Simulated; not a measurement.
# GaSe (GaSe-type monolayer): G0W0 under other settings

Aim: change settings of a G0W0 run on GaSe (GaSe-type monolayer) and see what moves.

Main program and level: unnamed code; G0W0 on PBE, plane waves, PAW.

## Step 1: The structure

The cell holds 4 atoms: 2 Ga and 2 Se. Its edges and angles: a = 3.817 Å, b = 3.817 Å, c = 32.800 Å, α = 90.0°, β = 90.0°, γ = 120.0°. Vacuum lies along c.

The structure was relaxed with PBE. The runs that relaxed it are not among those shown. The default PAW set here is soft_1. Its files were made with PBE. The Coulomb interaction is cut off across the vacuum.

## Step 2: The base run: 6×6×1 mesh, 503 empty bands, screening to 66 eV

Now the one-shot GW correction: screening in the RPA, then the self-energy of the levels asked for.

Contents of input.yaml:

```yaml
crystal:
  lattice:
    - [3.8169664597, 0.0, 0.0]
    - [-1.9084832298, 3.3055899195, 0.0]
    - [0.0, 0.0, 32.8]
  atoms:
    - { symbol: Ga, position: [0.3333333333, 0.6666666667, 0.537629852] }
    - { symbol: Ga, position: [0.3333333333, 0.6666666667, 0.462370148] }
    - { symbol: Se, position: [0.6666666667, 0.3333333333, 0.5733287858] }
    - { symbol: Se, position: [0.6666666667, 0.3333333333, 0.4266712142] }
  periodic: [true, true, false]
kpoints:
  mp_grid: { grid: [6, 6, 1] }
hamiltonian:
  xc: pbe
  pseudopotentials: { kind: paw, paw: { folder: "./paw" } }
scf:
  occupations: { method: fixed }
gw:
  n_empty_bands: 503
  ecut_chi: 66.0
  qp_bands: [v2, c2]
  qp_kpoints: band_edges
  screening: { model: contour_deformation }
```

The run is started by

```sh
> dft run input.yaml --threads 3 --pin off --max-ram 92160MiB --backend cuda --events-out ev --progress --plain --runs-dir out --devices 1 --max-vram 13GiB
```

Numbers of over 12 decimals in the logs are rounded to 6 here.

What it wrote:

```text
GPUs: using 1 of 1 available (devices: 1).
Engine: dft, x86_64-unknown-linux-gnu
Pseudopotentials: kind: paw
Pseudopotential: Ga, paw, valence charge 13, recommended cutoff 420 eV (normal), <dir>
Pseudopotential: Se, paw, valence charge 16, recommended cutoff 420 eV (normal), <dir>
Functional definition: PBE
  parameter kappa = 0.804
  parameter beta = 0.066725
  exchange = pbe_x(kappa = kappa, mu = beta*pi^2/3)
  correlation = pbe_c(beta = beta)
device memory: the entry about to start is reckoned to put 3.9 GiB on a device that reports 45.7 GiB free (of which the cap on the GPU budget leaves the run 13.0 GiB)
GPU FFT provider: cuFFT
GPU libraries: cuBLAS 13.8.2, cuFFT 12.4.0, cuSOLVER 12.3.4
Crystal: 4 atoms, lattice volume = 413.848 Å³
Basis set: ecut = 420 eV, 8089 PW (Γ)
Bands: 35, of which v1, the nominal top of the filled ones, is band 29 counted from 1 (28 counted from 0)
Symmetry: 12 space group operations
Space group: P-6m2 (ITA 187), of the structure as read, at distance tolerance 7.5e-5 Å
k-points: 7 of 36 (time reversal used)
Non-local potential: Ga, projectors of the file, l = 0: 2, l = 1: 2, l = 2: 3, l = 3: 1
Non-local potential: Se, projectors of the file, l = 0: 2, l = 1: 2, l = 2: 3, l = 3: 1
PAW form: soft (Blöchl's): semilocal exchange-correlation on the pseudo side does not see the compensation charge
PAW one-centre angular grid: Ga, 590 points (default); XC on 64 Gauss nodes
PAW one-centre angular grid: Se, 590 points (default); XC on 64 Gauss nodes
Initial density: superposition of atomic densities (neutral atoms: chi_scale 0, normalization atom)
Initial wavefunctions: pseudopotential atomic-orbital guess
GPU buffer pool allocated for 164025 grid points (all kernels)
GPU transforms: local potential and band sums: pruned to the plane-wave sphere, on 25×25×225
Functional: x = pbe(κ = 0.804, μ = 0.219515), c = pbe(β = 0.066725)
iter 1 solved again at ethr=1.92e-3 eV; its pass at ethr=3.10e-3 eV (dr2=1.12e0 eV) is discarded
SCF iter   1: F=—  HF=-18506.810839 eV  |F-HF|=—  |Δ(HF+E_count)|=         —  Δρ=1.67e-2  dr2=1.12e0  ethr=1.92e-3  ⟨swp⟩=1.0  Hψ=1248  notcnv=0  defer=26
preconditioner: auto → Resta (q_TF=auto, 1.966 Å⁻¹)  ε∞=1.6  [insulator: Δε(μ)=1.902 eV  Ē_g=14.130 eV  n_scr=50 (ndim 8)  ℏωp=11.3 eV  f_vac=0.738  ε∞_Penn≈1.6  vacuum switching on, ρ_ref=1.4e-2 e/Å³]
SCF iter   2: F=—  HF=-18506.609763 eV  |F-HF|=—  |Δ(HF+E_count)|=   2.01e-1  Δρ=9.27e-3  dr2=2.81e-1  ethr=1.92e-3  ⟨swp⟩=3.9  Hψ=443  notcnv=0  defer=28
SCF iter   3: F=—  HF=-18506.604579 eV  |F-HF|=—  |Δ(HF+E_count)|=   5.18e-3  Δρ=3.98e-3  dr2=1.19e-1  ethr=4.84e-4  ⟨swp⟩=3.6  Hψ=465  notcnv=0  defer=28
[...]
NSCF: frozen V_eff on 7 k-points
G₀W₀ screening: q 1/7
[... further progress lines ...]
SCF converged after 9 iterations
Free energy (F): -18506.589796 eV
Harris-Foulkes:  -18506.589796 eV  (|F-HF|=3.15e-9)
Internal energy: -18506.589796 eV  (E = F + TS)
E sigma→0 (E₀):  -18506.589796 eV
Fermi energy:    -5.813301 eV
--- Per-component energies (eV) ---
  E_band       = -1647.333775
  E_kinetic    = 442.768283
  E_local      = -150477.117973  (includes V_loc(G=0)·N_el)
  E_nonlocal   = -895.890219
  E_hartree    = 75380.708857
  E_xc         = -295.872603
  E_vxc        = -291.219450  (∫ρ·V_xc dr)
  E_paw        = -8241.463972  (= ΣΔE_a)
  E_vpaw       = -1187.288356  (= ΣTr[D̂ρ^β])
  E_aug_tail   = -0.001176  (compensation charges beyond the density's cutoff)
  E_ewald      = 65580.279007
  E_smearing   = -0.000000  (= −TS)
  E_closure    = -0.000000  (closes the sum)
  Σ components = -18506.589796   (vs F -18506.589796, Δ=0.00e0)
--- Band table (eV; the first three rows and the last of 7) ---
  k-point 0: bands = [... 25 lower, -6.4420, -6.3190, -6.3190, -5.8983, -4.0012, -2.9970, -1.1445 (-1.1445°), -1.1445 (-1.1445°), ... 2 higher]
  k-point 1: bands = [... 25 lower, -7.5879, -6.8339, -6.6657, -5.8133, -2.9318, -2.5360, -1.2471 (-1.2471°), -0.7465 (-0.7465°), ... 2 higher]
  k-point 2: bands = [... 25 lower, -7.7433, -7.4499, -7.2268, -6.3513, -3.3530, -3.2092, -0.9993, -0.9059, ... 2 higher]
  k-point 6: bands = [... 25 lower, -9.1641, -7.8635, -7.3160, -7.1789, -3.1701, -2.5650, -1.1541, -0.2669, ... 2 higher]
  ° read free of the cell's end (the report's vacuum.weakly_bound_levels)
--- G₀W₀: contour deformation, 6 samples at zero and on the imaginary axis and 2 off it, 36 q-points, 503 empty bands' worth ---
  eigenvalues of the whole cell's RPA ε∞ on this k-mesh (on a slab, of 1 + 4πα/V) = 1.1997, 2.8170, 2.8170; static W/v taken at q = 0 is 0.537209
  gw.qp_kpoints: band_edges: 7 of 7 stored k-points solved, in 1 pass; an edge of the gap read off the rows below is read off those points alone
    ik  band        ε_KS         Σx   Σc(E_QP)       V_xc       Z   E_QP_lin       E_QP  E_QP is
     0    28     -6.3190   -18.1761     1.6869   -15.8879  0.7491    -6.9283    -6.9202  root
     0    29     -5.8983   -15.6251     1.3591   -13.5841  0.7532    -6.5907    -6.5802  root
     0    30     -4.0012   -10.2030    -3.0053   -13.9332  0.7772    -3.2669    -3.2763  root
     0    31     -2.9970    -8.7984    -3.5105   -13.0009  0.7764    -2.2936    -2.3049  root
     1    28     -6.6657   -17.9255     1.7785   -15.5146  0.7457    -7.3078    -7.2981  root
     1    29     -5.8133   -15.9913     1.3806   -13.9332  0.7537    -6.5009    -6.4908  root
     1    30     -2.9318   -10.7245    -3.2644   -14.7983  0.7648    -2.1078    -2.1224  root
     1    31     -2.5360    -7.6056    -3.5850   -11.7746  0.7717    -1.9447    -1.9520  root
[...]
6    28     -7.3160   -15.4483     1.6424   -13.0652  0.7452    -8.0713    -8.0567  root
     6    29     -7.1789   -17.1342     2.2363   -14.1855  0.7237    -7.9086    -7.8913  root
     6    30     -3.1701    -6.9442    -3.2029   -10.4929  0.7759    -2.8220    -2.8243  root
     6    31     -2.5650   -10.1489    -3.4790   -14.4541  0.7613    -1.7226    -1.7389  root
```

It took 38 s on 1 × NVIDIA H100 80GB HBM3 (shared by 6 runs) with 3 threads of AMD EPYC 7R13 (Zen 3), shared host; peak memory 2.1 GiB.

Numbers from this step:

- bands summed: 532
- plane waves in the screening matrix: 541
- q-points in the mesh: 36
- G0W0 gap on the mesh: 3.215 eV
- k of the valence top: 0, 0.1667, 0
- k of the conduction bottom: 0, 0, 0
- starting gap on the mesh: 1.812 eV
- Z at the valence top: 0.7537
- Z at the conduction bottom: 0.7772
- least direct G0W0 gap on the computed points: 3.304 eV

The gap on the mesh goes from 1.81 eV to 3.21 eV, a correction of +1.40 eV. Between the two edge states, bare exchange in place of the xc potential would open the gap by 5.79 eV, and correlation takes back 4.39 eV.

## Step 3: Variant: frequency model

Changes to input.yaml since step 2:

```diff
@@ -23,2 +23,2 @@
   qp_kpoints: band_edges
-  screening: { model: contour_deformation }
+  screening: { model: godby_needs }
```

What it wrote:

```text
GPUs: using 1 of 1 available (devices: 1).
[...]
GPU FFT provider: cuFFT
GPU libraries: cuBLAS 13.8.2, cuFFT 12.4.0, cuSOLVER 12.3.4
Crystal: 4 atoms, lattice volume = 413.848 Å³
Basis set: ecut = 420 eV, 8089 PW (Γ)
Bands: 35, of which v1, the nominal top of the filled ones, is band 29 counted from 1 (28 counted from 0)
[... 1 set-up line as in the run before ...]
[...]
k-points: 7 of 36 (time reversal used)
[...]
GPU buffer pool allocated for 164025 grid points (all kernels)
[...]
SCF iter   9: F=-18506.589796 eV  HF=-18506.589796 eV  |F-HF|=3.15e-9  |Δ(HF+E_count)|=   3.32e-7  Δρ=1.46e-6  dr2=1.38e-8  ethr=1.72e-10  ⟨swp⟩=16.0  Hψ=1294  notcnv=0
SCF 1 converged in 9 iterations: F = -18506.589796 eV  dr2 = 1.38e-8
[...]
NSCF: frozen V_eff on 7 k-points
[...]
G₀W₀ screening: q 1/7
[... further progress lines ...]
SCF converged after 9 iterations
Free energy (F): -18506.589796 eV
[...]
Internal energy: -18506.589796 eV  (E = F + TS)
E sigma→0 (E₀):  -18506.589796 eV
Fermi energy:    -5.813301 eV
[...]
--- Band table (eV; the first three rows and the last of 7) ---
  k-point 0: bands = [... 25 lower, -6.4420, -6.3190, -6.3190, -5.8983, -4.0012, -2.9970, -1.1445 (-1.1445°), -1.1445 (-1.1445°), ... 2 higher]
  k-point 1: bands = [... 25 lower, -7.5879, -6.8339, -6.6657, -5.8133, -2.9318, -2.5360, -1.2471 (-1.2471°), -0.7465 (-0.7465°), ... 2 higher]
  k-point 2: bands = [... 25 lower, -7.7433, -7.4499, -7.2268, -6.3513, -3.3530, -3.2092, -0.9993, -0.9059, ... 2 higher]
  k-point 6: bands = [... 25 lower, -9.1641, -7.8635, -7.3160, -7.1789, -3.1701, -2.5650, -1.1541, -0.2669, ... 2 higher]
  ° read free of the cell's end (the report's vacuum.weakly_bound_levels)
--- G₀W₀: ω_p = 30.2839 eV, 36 q-points, 503 empty bands' worth ---
[...]
GN-PPA: 3543176/9147229 pairs with Re ω̃² < 0 across q-mesh
[...]
0    28     -6.3190   -18.1761     1.6584   -15.8879  0.7822    -6.9522    -6.9488  root
     0    29     -5.8983   -15.6251     1.2969   -13.5841  0.7888    -6.6474    -6.6423  root
     0    30     -4.0012   -10.2030    -2.9891   -13.9332  0.8024    -3.2561    -3.2601  root
     0    31     -2.9970    -8.7984    -3.5136   -13.0009  0.8029    -2.3040    -2.3080  root
     1    28     -6.6657   -17.9255     1.7386   -15.5146  0.7809    -7.3422    -7.3381  root
     1    29     -5.8133   -15.9913     1.3218   -13.9332  0.7883    -6.5543    -6.5497  root
     1    30     -2.9318   -10.7245    -3.2231   -14.7983  0.7944    -2.0747    -2.0810  root
     1    31     -2.5360    -7.6056    -3.5919   -11.7746  0.8026    -1.9561    -1.9589  root
[...]
6    28     -7.3160   -15.4483     1.5367   -13.0652  0.7850    -8.1672    -8.1624  root
     6    29     -7.1789   -17.1342     2.1452   -14.1855  0.7741    -7.9897    -7.9824  root
     6    30     -3.1701    -6.9442    -3.2367   -10.4929  0.8059    -2.8573    -2.8581  root
     6    31     -2.5650   -10.1489    -3.4383   -14.4541  0.7929    -1.6916    -1.6981  root
```

Run time: 56 s. Hardware: 1 × NVIDIA H100 80GB HBM3 (shared by 6 runs) with 3 threads; peak memory 2.7 GiB.

The G0W0 gap on the mesh is 3.290 eV.

Against the base:

| setting | base | variant |
| --- | --- | --- |
| frequency model | contour deformation | plasmon pole |

| quantity | variant | base |
| --- | --- | --- |
| starting gap on the mesh | 1.812 | 1.812 |
| G0W0 gap on the mesh | 3.290 | 3.215 |
| least direct G0W0 gap on the computed points | 3.382 | 3.304 |
| Z at the valence top | 0.788 | 0.754 |
| Z at the conduction bottom | 0.802 | 0.777 |

## Step 4: Variant: taller cell

The cell differs from the one that the last finished run ended in (c 32.800 → 44.800 Å).

input.yaml, the sections that differ from step 3:

```yaml
crystal:
  lattice:
    - [3.8169664597, 0.0, 0.0]
    - [-1.9084832298, 3.3055899195, 0.0]
    - [0.0, 0.0, 44.8]
  atoms:
    - { symbol: Ga, position: [0.3333333333, 0.6666666667, 0.5275504274] }
    - { symbol: Ga, position: [0.3333333333, 0.6666666667, 0.4724495726] }
    - { symbol: Se, position: [0.6666666667, 0.3333333333, 0.5536871468] }
    - { symbol: Se, position: [0.6666666667, 0.3333333333, 0.4463128532] }
  periodic: [true, true, false]
gw:
  n_empty_bands: 688
  ecut_chi: 66.0
  qp_bands: [v2, c2]
  qp_kpoints: band_edges
  screening: { model: contour_deformation }
# kpoints, hamiltonian, scf: as in step 3
```

What it wrote:

```text
GPUs: using 1 of 1 available (devices: 1).
[...]
GPU FFT provider: cuFFT
GPU libraries: cuBLAS 13.8.2, cuFFT 12.4.0, cuSOLVER 12.3.4
Crystal: 4 atoms, lattice volume = 565.256 Å³
Basis set: ecut = 420 eV, 11009 PW (Γ)
Bands: 35, of which v1, the nominal top of the filled ones, is band 29 counted from 1 (28 counted from 0)
[... 1 set-up line as in the run before ...]
[...]
k-points: 7 of 36 (time reversal used)
[...]
GPU buffer pool allocated for 218700 grid points (all kernels)
[...]
SCF iter   9: F=-18506.589768 eV  HF=-18506.589768 eV  |F-HF|=1.93e-8  |Δ(HF+E_count)|=   3.20e-7  Δρ=1.24e-6  dr2=8.61e-9  ethr=1.72e-10  ⟨swp⟩=18.9  Hψ=1196  notcnv=0
SCF 1 converged in 9 iterations: F = -18506.589768 eV  dr2 = 8.61e-9
[...]
G₀W₀ screening: q 1/7
[... further progress lines ...]
SCF converged after 9 iterations
Free energy (F): -18506.589768 eV
[...]
Internal energy: -18506.589768 eV  (E = F + TS)
E sigma→0 (E₀):  -18506.589768 eV
Fermi energy:    -5.813245 eV
[...]
--- Band table (eV; the first three rows and the last of 7) ---
  k-point 0: bands = [... 25 lower, -6.4420, -6.3189, -6.3189, -5.8982, -4.0011, -2.9969, -1.1444 (-1.1444°), -1.1444 (-1.1444°), ... 2 higher]
  k-point 1: bands = [... 25 lower, -7.5879, -6.8339, -6.6657, -5.8132, -2.9317, -2.5359, -1.2471 (-1.2471°), -0.7465 (-0.7465°), ... 2 higher]
  k-point 2: bands = [... 25 lower, -7.7433, -7.4498, -7.2268, -6.3513, -3.3530, -3.2091, -0.9992, -0.9059, ... 2 higher]
  k-point 6: bands = [... 25 lower, -9.1640, -7.8635, -7.3160, -7.1789, -3.1700, -2.5649, -1.1541, -0.2669, ... 2 higher]
  ° read free of the cell's end (the report's vacuum.weakly_bound_levels)
[...]
bands read: the sum over 717 bands ends inside a degenerate multiplet in 1 slot, whose members it reads at an even weight; the widest, k=0: bands 717 to 718 (counted from 1) at 1/2 each
[...]
0    28     -6.3189   -18.1761     1.6851   -15.8879  0.7491    -6.9301    -6.9220  root
     0    29     -5.8982   -15.6252     1.3580   -13.5842  0.7532    -6.5917    -6.5812  root
     0    30     -4.0011   -10.2031    -3.0068   -13.9332  0.7772    -3.2683    -3.2777  root
     0    31     -2.9969    -8.7983    -3.5120   -13.0009  0.7764    -2.2951    -2.3063  root
     1    28     -6.6657   -17.9255     1.7767   -15.5146  0.7457    -7.3096    -7.2999  root
     1    29     -5.8132   -15.9914     1.3794   -13.9332  0.7537    -6.5021    -6.4920  root
     1    30     -2.9317   -10.7246    -3.2661   -14.7984  0.7648    -2.1095    -2.1240  root
     1    31     -2.5359    -7.6057    -3.5862   -11.7746  0.7718    -1.9459    -1.9532  root
[...]
6    28     -7.3160   -15.4483     1.6412   -13.0652  0.7453    -8.0726    -8.0579  root
     6    29     -7.1789   -17.1342     2.2351   -14.1855  0.7237    -7.9098    -7.8925  root
     6    30     -3.1700    -6.9442    -3.2037   -10.4929  0.7760    -2.8228    -2.8251  root
     6    31     -2.5649   -10.1489    -3.4806   -14.4541  0.7613    -1.7242    -1.7405  root
```

Run time: 55 s. Hardware: 1 × NVIDIA H100 80GB HBM3 (shared by 6 runs) with 3 threads; peak memory 2.8 GiB.

The G0W0 gap on the mesh is 3.214 eV.

Against the base:

| setting | base | variant |
| --- | --- | --- |
| empty bands | 503 | 688 |
| cell height (Å) | 32.8 | 44.8 |

| quantity | variant | base |
| --- | --- | --- |
| starting gap on the mesh | 1.812 | 1.812 |
| G0W0 gap on the mesh | 3.214 | 3.215 |
| least direct G0W0 gap on the computed points | 3.303 | 3.304 |
| Z at the valence top | 0.754 | 0.754 |
| Z at the conduction bottom | 0.777 | 0.777 |

## Step 5: What came out

- base: 3.21 eV, 38 s
- frequency model: 3.29 eV, 56 s
- taller cell: 3.21 eV, 55 s

In words: Frequency model: the gap moves by +0.08 eV. Taller cell: the gap moves by −0.0003 eV. The variant differs from the base in empty bands and cell height together, so the change can't be laid to one of them. All runs here use a coarse mesh and modest cutoffs; they test settings and are not final values. The mesh in the plane is coarse for a sheet; gap and any exciton binding can still move on denser ones. The many-body steps are scalar-relativistic: spin-orbit coupling is not in them.

[Paths, hosts, dates, memory and timing lines, banners, echoed tables and standing remarks are left out of the program output.]

[Logs are printed without paths, hosts, clocks, repeated set-up lines and the standing remarks that a program may print on its own settings, such as how far it seeks lower states.]

[Runs of the session that timed out or met a known fault of the program may be left out.]

[Cells called generated may have been cut or substituted from an entry of the Crystallography Open Database or the Materials Project.]

[Hosts, paths, dates, database ids (printed as entryN), source tags and the programs' standing remarks are cut or masked in the printed files.]
